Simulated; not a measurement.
# Calculated records

**Lattice dynamics of InF (model cell, started as wurtzite)**

Symmetry: P6_3mc, No. 186, hexagonal system. Conventional cell: a = 3.642 Å, b = 3.642 Å, c = 8.930 Å, α = 90.00°, β = 90.00°, γ = 120.00°. Nearest to In lie 3 F at 2.45 Å. F has 3 In at 2.45 Å nearest. Farther neighbours and most contacts between anions are not listed.

```
method                                                  : DFT PBE, scalar-relativistic, plane waves, PAW
program                                                 : unnamed code
settings of one run                                     : cutoff 420 eV, 9×9×4 k-mesh, 3×3×1 q-mesh, fixed occupations
cost                                                    : 2 runs, 33 min in all on 4 threads of Arm Neoverse N1, shared host (the runs of this entry)
notes                                                   : The structure was built from a prototype and need not be the compound’s stable phase. The program’s warnings: phonon interpolation lacks quadrupole term and vibrations at or below zero. The q mesh is too sparse to interpolate, so only the solved wavevectors are given. The program warns that the interpolation holds no quadrupole term, so branches close to Γ can be off in this crystal. The starting cell was built on a prototype and not taken from a measurement, so the phase need not exist. With the macroscopic field of the longitudinal modes the top of the zone-centre spectrum lies at 282 cm⁻¹, against 279 cm⁻¹ without it. [rest of the remark cut]
space group (within 0.01 Å)                             : P6_3mc
volume per atom                                         : 25.6 Å³
gap on the k-mesh                                       : 1.67 eV
highest optical mode at the zone centre (no LO-TO term) : 279 cm⁻¹
top of the zone-centre spectrum with the field          : 282 cm⁻¹
lowest optical zone-centre mode                         : -8.9 cm⁻¹
mean high-frequency dielectric constant                 : 5.77
largest Born charge (third of the trace)                : 1.58 e
lowest mode on the q mesh (acoustic modes at Γ apart)   : -26.9 cm⁻¹
imaginary modes on the 3×3×1 q mesh                     : yes
```

Modes are clearly imaginary (beyond 10i cm⁻¹) at 2 of the 3 irreducible wavevectors, most at q = (0, 0.333, 0) (26.9i cm⁻¹), so this structure is not a minimum of the energy. Without the field, the optical modes at Γ span -9 to 279 cm⁻¹ (negative means imaginary).

[Logs are printed without paths, hosts, clocks, repeated set-up lines and the standing remarks that a program may print on its own settings, such as how far it seeks lower states.]

[Hosts, paths, dates, database ids (printed as entryN), source tags and the programs' standing remarks are cut or masked in the printed files.]
